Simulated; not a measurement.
# Grüneisen parameters and expansion of Mg3SiO (hypothetical, Pm-3m), part 3 of 4

Aim: how the vibrations of Mg3SiO (hypothetical) shift with volume, and the expansion that follows. The crystal structure is hypothetical: it was made by swapping elements on a known structure type.

DFT PBEsol, scalar-relativistic, plane waves, PAW.

So far, highest frequency (cm⁻¹): step 7 (lattice dynamics at this volume, V/V0 1) 481.

## 8. Single point at a scaled cell, V/V0 1.015

Symmetry fixes every atom, so a single point at the scaled cell gives the energy and pressure of this member.

The cell differs from the one that the last finished run ended in (a 4.189 → 4.210 Å, b 4.189 → 4.210 Å, c 4.189 → 4.210 Å).

input.yaml

```yaml
crystal:
  lattice:
    - [4.2099470408, 0.0, 0.0]
    - [0.0, 4.2099470408, 0.0]
    - [0.0, 0.0, 4.2099470408]
  atoms:
    - { symbol: Mg, position: [0.0, 0.5, 0.5] }
    - { symbol: Mg, position: [0.5, 0.0, 0.5] }
    - { symbol: Mg, position: [0.5, 0.5, 0.0] }
    - { symbol: Si, position: [0.0, 0.0, 0.0] }
    - { symbol: O, position: [0.5, 0.5, 0.5] }
kpoints:
  mp_grid: { grid: [8, 8, 8] }
hamiltonian:
  xc: pbesol
scf:
  occupations: { method: methfessel_paxton, width: 0.2 }
output:
  forces: true
  stress: true
  eigenvalues: true
```

On the command line:

```
$ dft run input.yaml --threads 4 --pin off --max-ram 16384MiB --backend cpu --events-out ev --progress --plain --runs-dir out
```

Numbers of over 12 decimals in the logs are rounded to 6 here.

The program printed:

```text
[...]
Crystal: 5 atoms, lattice volume = 74.616 Å³
Basis set: ecut = 420 eV, 1419 PW (Γ), exchange–correlation on 60×60×60 points (8 copies of the dense FFT grid, shifted against one another)
Bands: 25, of which v1, the nominal top of the filled ones, is band 20 counted from 1 (19 counted from 0)
Symmetry: 48 space group operations
[...]
k-points: 35 of 512
[...]
SCF iter   1: F=—  HF=-6921.168179 eV  |F-HF|=—  |Δ(HF+E_count)|=         —  Δρ=1.14e-2  dr2=1.11e-1  ethr=1.77e-3  ⟨swp⟩=5.3  Hψ=3795  notcnv=0
[...]
SCF iter   7: F=-6921.138984 eV  HF=-6921.138984 eV  |F-HF|=3.78e-9  |Δ(HF+E_count)|=   4.59e-9  S|Δr|=    0.00e0  Δρ=2.76e-6  dr2=5.15e-9  ethr=2.50e-10  ⟨swp⟩=7.1  Hψ=4045  notcnv=0
SCF 1 converged in 7 iterations: F = -6921.138984 eV  dr2 = 5.15e-9
[...]
SCF converged after 7 iterations
[...]
Free energy (F): -6921.138984 eV
[...]
Internal energy: -6921.139524 eV  (E = F + TS)
E sigma→0 (E₀):  -6921.139119 eV
Entropy (-TS):   0.000541 eV (0.108 meV/atom)
Fermi energy:    8.627841 eV
[...]
--- Stress (GPa, compression-positive) ---
       -1.217923      -0.000000       0.000000
       -0.000000      -1.217923       0.000000
        0.000000       0.000000      -1.217923
  P = ⅓ Tr σ = -1.2179 GPa (-12.179 kbar)
--- Band table (eV; the first three rows and the last of 35) ---
  k-point 0: bands = [... 16 lower, 2.3645, 8.1456, 8.1456, 8.1456, 9.1875, 9.1875, 10.3069, 14.2890, ... 1 higher]
  k-point 1: bands = [... 16 lower, 2.3848, 7.0507, 8.1190, 8.1190, 9.2994, 9.8412, 11.1668, 13.7837, ... 1 higher]
  k-point 2: bands = [... 16 lower, 2.4771, 5.6840, 8.0477, 8.0477, 9.6153, 10.4952, 13.0637, 13.0911, ... 1 higher]
  k-point 34: bands = [... 16 lower, 2.1778, 5.1640, 5.1640, 5.1640, 10.2948, 10.2948, 10.2948, 13.0566, ... 1 higher]
```

Wall time 1.6 s (4 threads of Arm Neoverse V1, shared host); peak memory 0.37 GiB.

This step gave:

```
pressure        : -1.218 GPa
volume per atom : 14.92 Å³
```

The run ends at a pressure of -1.22 GPa.

## 9. Lattice dynamics at this volume, V/V0 1.015

The same q-mesh and k-mesh are kept at every volume, so that much of their error can cancel in the differences.

input.yaml: that of step 8 with these lines changed.

```diff
@@ -18,4 +18,11 @@
 output:
-  forces: true
-  stress: true
   eigenvalues: true
+phonons:
+  method: dfpt
+  qmesh: [4, 4, 4]
+  temperatures: { t_max: 1000, t_step: 50 }
+  qpath:
+    path:
+      - [[0.0, 0.0, 0.0], [0.0, 0.5, 0.0], [0.5, 0.5, 0.0], [0.0, 0.0, 0.0], [0.5, 0.5, 0.5], [0.0, 0.5, 0.0]]
+      - [[0.5, 0.5, 0.5], [0.5, 0.5, 0.0]]
+    npoints: 10
```

The program printed:

```text
[...]
Crystal: 5 atoms, lattice volume = 74.616 Å³
Basis set: ecut = 420 eV, 1419 PW (Γ), exchange–correlation on 60×60×60 points (8 copies of the dense FFT grid, shifted against one another)
Bands: 25, of which v1, the nominal top of the filled ones, is band 20 counted from 1 (19 counted from 0)
Symmetry: 48 space group operations
k-points: 35 of 512
[...]
k-point 34: bands = [... 16 lower, 2.1779, 5.1640, 5.1640, 5.1640, 10.2948, 10.2948, 10.2948, 13.0565, ... 1 higher]
[...]
ASR residual: 2.887e-4 → 0.000e0 eV/Å²; symmetrization residual: 2.873e-6 eV/Å²
  ASR residual per site (eV/Å²): 2.89e-4 2.89e-4 2.89e-4 5.51e-6 9.22e-5
[...]
--- Phonons (arbitrary-q DFPT): 10 irreducible q on the 4×4×4 mesh ---
[...]
interpolated dispersion: 62 rows × 15 modes
[...]
[key lines of the parts left out:]
SCF converged after 10 iterations
Free energy (F): -6921.138984 eV
Fermi energy:    8.627862 eV
```

Run time: 11 min. Hardware: 4 threads; peak memory 2.2 GiB; 42 min of CPU time.

The lowest solved frequency is -49.1 cm⁻¹, so the cell is unstable here at these settings (gap near zero, smearing on, k-mesh not tested) and gives no valid free energy. The highest zone-centre mode (no LO–TO term) moved by -3.5 % for a volume change of +1.5 %.

## 10. Single point at a scaled cell, V/V0 0.985

Symmetry fixes every atom, so a single point at the scaled cell gives the energy and pressure of this member.

The cell differs from the one that the last finished run ended in (a 4.210 → 4.168 Å, b 4.210 → 4.168 Å, c 4.210 → 4.168 Å).

input.yaml, the sections that differ from step 9:

```yaml
crystal:
  lattice:
    - [4.1680542413, 0.0, 0.0]
    - [0.0, 4.1680542413, 0.0]
    - [0.0, 0.0, 4.1680542413]
  atoms:
    - { symbol: Mg, position: [0.0, 0.5, 0.5] }
    - { symbol: Mg, position: [0.5, 0.0, 0.5] }
    - { symbol: Mg, position: [0.5, 0.5, 0.0] }
    - { symbol: Si, position: [0.0, 0.0, 0.0] }
    - { symbol: O, position: [0.5, 0.5, 0.5] }
output:
  forces: true
  stress: true
  eigenvalues: true
# kpoints, hamiltonian, scf: as in step 9
# phonons: removed
```

The program printed:

```text
[...]
Crystal: 5 atoms, lattice volume = 72.410 Å³
Basis set: ecut = 420 eV, 1365 PW (Γ), exchange–correlation on 60×60×60 points (8 copies of the dense FFT grid, shifted against one another)
Bands: 25, of which v1, the nominal top of the filled ones, is band 20 counted from 1 (19 counted from 0)
Symmetry: 48 space group operations
[...]
k-points: 35 of 512
[...]
k-point 0: bands = [... 16 lower, 2.5689, 8.4810, 8.4810, 8.4810, 9.5150, 9.5150, 10.9002, 14.6428, ... 1 higher]
  k-point 1: bands = [... 16 lower, 2.5896, 7.3762, 8.4509, 8.4509, 9.6273, 10.2411, 11.7040, 14.1586, ... 1 higher]
  k-point 2: bands = [... 16 lower, 2.6965, 5.9905, 8.3712, 8.3712, 9.9429, 10.9571, 13.4823, 13.4823, ... 1 higher]
  k-point 34: bands = [... 16 lower, 2.4837, 5.4108, 5.4108, 5.4108, 10.6890, 10.6890, 10.6890, 13.5704, ... 1 higher]
[key lines of the parts left out:]
SCF converged after 7 iterations
Free energy (F): -6921.138750 eV
Fermi energy:    8.972960 eV
P = ⅓ Tr σ = 1.3184 GPa (13.184 kbar)
```

Wall time 1.1 s (4 threads); peak memory 0.37 GiB.

The run ends at a pressure of 1.32 GPa.

## 11. Lattice dynamics at this volume, V/V0 0.985

The same q-mesh and k-mesh are kept at every volume, so that much of their error can cancel in the differences.

input.yaml: that of step 10 with these lines changed.

```diff
@@ -18,4 +18,11 @@
 output:
-  forces: true
-  stress: true
   eigenvalues: true
+phonons:
+  method: dfpt
+  qmesh: [4, 4, 4]
+  temperatures: { t_max: 1000, t_step: 50 }
+  qpath:
+    path:
+      - [[0.0, 0.0, 0.0], [0.0, 0.5, 0.0], [0.5, 0.5, 0.0], [0.0, 0.0, 0.0], [0.5, 0.5, 0.5], [0.0, 0.5, 0.0]]
+      - [[0.5, 0.5, 0.5], [0.5, 0.5, 0.0]]
+    npoints: 10
```

The program printed:

```text
[...]
Crystal: 5 atoms, lattice volume = 72.410 Å³
Basis set: ecut = 420 eV, 1365 PW (Γ), exchange–correlation on 60×60×60 points (8 copies of the dense FFT grid, shifted against one another)
Bands: 25, of which v1, the nominal top of the filled ones, is band 20 counted from 1 (19 counted from 0)
Symmetry: 48 space group operations
k-points: 35 of 512
[...]
k-point 34: bands = [... 16 lower, 2.4837, 5.4108, 5.4108, 5.4108, 10.6890, 10.6890, 10.6890, 13.5704, ... 1 higher]
[...]
ASR residual: 1.211e-4 → 0.000e0 eV/Å²; symmetrization residual: 3.419e-6 eV/Å²
  ASR residual per site (eV/Å²): 1.21e-4 1.21e-4 1.21e-4 3.24e-5 3.37e-5
[...]
--- Phonons (arbitrary-q DFPT): 10 irreducible q on the 4×4×4 mesh ---
[...]
interpolated dispersion: 62 rows × 15 modes
[...]
[key lines of the parts left out:]
SCF converged after 8 iterations
Free energy (F): -6921.138750 eV
Fermi energy:    8.972966 eV
```

Elapsed: 11 min, on 4 threads; peak memory 2.2 GiB.

No LO-TO term. The phonon branches at the labelled points (cm⁻¹):

```tsv
point	branch 1	branch 2	branch 3	branch 4	branch 12	branch 13	branch 14	branch 15
Γ	0	0	0	176	307	452	452	452
halfway	92	92	148	180	350	451	451	472
X	137	137	180	180	376	451	451	476
halfway	96	157	160	174	393	432	445	447
M	-42	101	181	181	389	389	440	459
halfway	100	119	153	178	381	422	448	472
Γ	0	0	0	176	307	452	452	452
halfway	106	106	124	208	373	424	424	475
R	-27	-27	-27	232	402	402	402	479
halfway	93	106	117	194	368	404	427	478
X	137	137	180	180	376	451	451	476
jump to R	-27	-27	-27	232	402	402	402	479
halfway	-33	102	102	203	390	394	394	492
M	-42	101	181	181	389	389	440	459
```

The lowest solved frequency is -42.2 cm⁻¹, so the cell is unstable here at these settings (gap near zero, smearing on, k-mesh not tested) and gives no valid free energy. The highest zone-centre mode (no LO–TO term) moved by +3.6 % for a volume change of -1.5 %.

## 12. A cell at another volume, V/V0 1.03

Symmetry fixes every atom, so a single point at the scaled cell gives the energy and pressure of this member.

The cell differs from the one that the last finished run ended in (a 4.168 → 4.231 Å, b 4.168 → 4.231 Å, c 4.168 → 4.231 Å).

input.yaml, the sections that differ from step 11:

```yaml
crystal:
  lattice:
    - [4.2305843659, 0.0, 0.0]
    - [0.0, 4.2305843659, 0.0]
    - [0.0, 0.0, 4.2305843659]
  atoms:
    - { symbol: Mg, position: [0.0, 0.5, 0.5] }
    - { symbol: Mg, position: [0.5, 0.0, 0.5] }
    - { symbol: Mg, position: [0.5, 0.5, 0.0] }
    - { symbol: Si, position: [0.0, 0.0, 0.0] }
    - { symbol: O, position: [0.5, 0.5, 0.5] }
output:
  forces: true
  stress: true
  eigenvalues: true
# kpoints, hamiltonian, scf: as in step 11
# phonons: removed
```

The program printed:

```text
[...]
Crystal: 5 atoms, lattice volume = 75.718 Å³
Basis set: ecut = 420 eV, 1419 PW (Γ), exchange–correlation on 60×60×60 points (8 copies of the dense FFT grid, shifted against one another)
Bands: 25, of which v1, the nominal top of the filled ones, is band 20 counted from 1 (19 counted from 0)
Symmetry: 48 space group operations
[...]
k-points: 35 of 512
[...]
k-point 0: bands = [... 16 lower, 2.2680, 7.9849, 7.9849, 7.9849, 9.0296, 9.0296, 10.0236, 14.1187, ... 1 higher]
  k-point 1: bands = [... 16 lower, 2.2879, 6.8939, 7.9598, 7.9598, 9.1413, 9.6450, 10.9146, 13.6031, ... 1 higher]
  k-point 2: bands = [... 16 lower, 2.3731, 5.5367, 7.8926, 7.8926, 9.4573, 10.2717, 12.8193, 12.9030, ... 1 higher]
  k-point 34: bands = [... 16 lower, 2.0305, 5.0459, 5.0459, 5.0459, 10.1055, 10.1055, 10.1055, 12.8108, ... 1 higher]
[key lines of the parts left out:]
SCF converged after 7 iterations
Free energy (F): -6921.126745 eV
Fermi energy:    8.460097 eV
P = ⅓ Tr σ = -2.3458 GPa (-23.458 kbar)
```

It took 1.1 s on 4 threads; peak memory 0.37 GiB.

The run ends at a pressure of -2.35 GPa.

## 13. Phonons, V/V0 1.03

Phonons at this volume give one point of F(V, T); meshes stay fixed along the series.

input.yaml: that of step 12 with these lines changed.

```diff
@@ -18,4 +18,11 @@
 output:
-  forces: true
-  stress: true
   eigenvalues: true
+phonons:
+  method: dfpt
+  qmesh: [4, 4, 4]
+  temperatures: { t_max: 1000, t_step: 50 }
+  qpath:
+    path:
+      - [[0.0, 0.0, 0.0], [0.0, 0.5, 0.0], [0.5, 0.5, 0.0], [0.0, 0.0, 0.0], [0.5, 0.5, 0.5], [0.0, 0.5, 0.0]]
+      - [[0.5, 0.5, 0.5], [0.5, 0.5, 0.0]]
+    npoints: 10
```

The program printed:

```text
[...]
Crystal: 5 atoms, lattice volume = 75.718 Å³
Basis set: ecut = 420 eV, 1419 PW (Γ), exchange–correlation on 60×60×60 points (8 copies of the dense FFT grid, shifted against one another)
Bands: 25, of which v1, the nominal top of the filled ones, is band 20 counted from 1 (19 counted from 0)
Symmetry: 48 space group operations
k-points: 35 of 512
[...]
k-point 34: bands = [... 16 lower, 2.0305, 5.0459, 5.0459, 5.0459, 10.1055, 10.1055, 10.1055, 12.8108, ... 1 higher]
[...]
ASR residual: 3.221e-4 → 0.000e0 eV/Å²; symmetrization residual: 3.095e-6 eV/Å²
  ASR residual per site (eV/Å²): 3.22e-4 3.22e-4 3.22e-4 2.71e-6 1.36e-4
[...]
--- Phonons (arbitrary-q DFPT): 10 irreducible q on the 4×4×4 mesh ---
[...]
interpolated dispersion: 62 rows × 15 modes
[...]
[key lines of the parts left out:]
SCF converged after 10 iterations
Free energy (F): -6921.126745 eV
Fermi energy:    8.460117 eV
```

Run time: 11 min. Hardware: 4 threads; peak memory 2.2 GiB; 42 min of CPU time.

The lowest solved frequency is -51.8 cm⁻¹, so the cell is unstable here at these settings (gap near zero, smearing on, k-mesh not tested) and gives no valid free energy. The highest zone-centre mode (no LO–TO term) moved by -7.0 % for a volume change of +3.0 %.

## 14. Single point at a scaled cell, V/V0 0.97

Symmetry fixes every atom, so a single point at the scaled cell gives the energy and pressure of this member.

The cell differs from the one that the last finished run ended in (a 4.231 → 4.147 Å, b 4.231 → 4.147 Å, c 4.231 → 4.147 Å).

input.yaml

```yaml
crystal:
  lattice:
    - [4.1467882885, 0.0, 0.0]
    - [0.0, 4.1467882885, 0.0]
    - [0.0, 0.0, 4.1467882885]
  atoms:
    - { symbol: Mg, position: [0.0, 0.5, 0.5] }
    - { symbol: Mg, position: [0.5, 0.0, 0.5] }
    - { symbol: Mg, position: [0.5, 0.5, 0.0] }
    - { symbol: Si, position: [0.0, 0.0, 0.0] }
    - { symbol: O, position: [0.5, 0.5, 0.5] }
kpoints:
  mp_grid: { grid: [8, 8, 8] }
hamiltonian:
  xc: pbesol
scf:
  occupations: { method: methfessel_paxton, width: 0.2 }
output:
  forces: true
  stress: true
  eigenvalues: true
  write_density: true
  write_potential: true
  elf: true
  volumetric_format: npy
```

The program printed:

```text
[...]
Crystal: 5 atoms, lattice volume = 71.308 Å³
Basis set: ecut = 420 eV, 1365 PW (Γ), exchange–correlation on 60×60×60 points (8 copies of the dense FFT grid, shifted against one another)
Bands: 25, of which v1, the nominal top of the filled ones, is band 20 counted from 1 (19 counted from 0)
Symmetry: 48 space group operations
[...]
k-points: 35 of 512
[...]
k-point 0: bands = [... 16 lower, 2.6767, 8.6560, 8.6560, 8.6560, 9.6848, 9.6848, 11.2109, 14.8267, ... 1 higher]
  k-point 1: bands = [... 16 lower, 2.6977, 7.5453, 8.6242, 8.6242, 9.7973, 10.4453, 11.9897, 14.3532, ... 1 higher]
  k-point 2: bands = [... 16 lower, 2.8120, 6.1500, 8.5400, 8.5400, 10.1127, 11.1957, 13.6859, 13.6859, ... 1 higher]
  k-point 34: bands = [... 16 lower, 2.6426, 5.5398, 5.5398, 5.5398, 10.8941, 10.8941, 10.8941, 13.8390, ... 1 higher]
[key lines of the parts left out:]
SCF converged after 7 iterations
Free energy (F): -6921.124843 eV
Fermi energy:    9.150788 eV
P = ⅓ Tr σ = 2.7424 GPa (27.424 kbar)
```

It took 1.4 s on 4 threads; peak memory 0.38 GiB.

The run ends at a pressure of 2.74 GPa.

(Part 3 of 4 ends here.)

[Logs are printed without paths, hosts, clocks, repeated set-up lines and the standing remarks that a program may print on its own settings, such as how far it seeks lower states.]

[Hosts, paths, dates, database ids (printed as entryN), source tags and the programs' standing remarks are cut or masked in the printed files.]

[A step with changed settings may run another functional than the one named; its input shows which.]

[Of the runs on displaced cells, only some may be shown.]
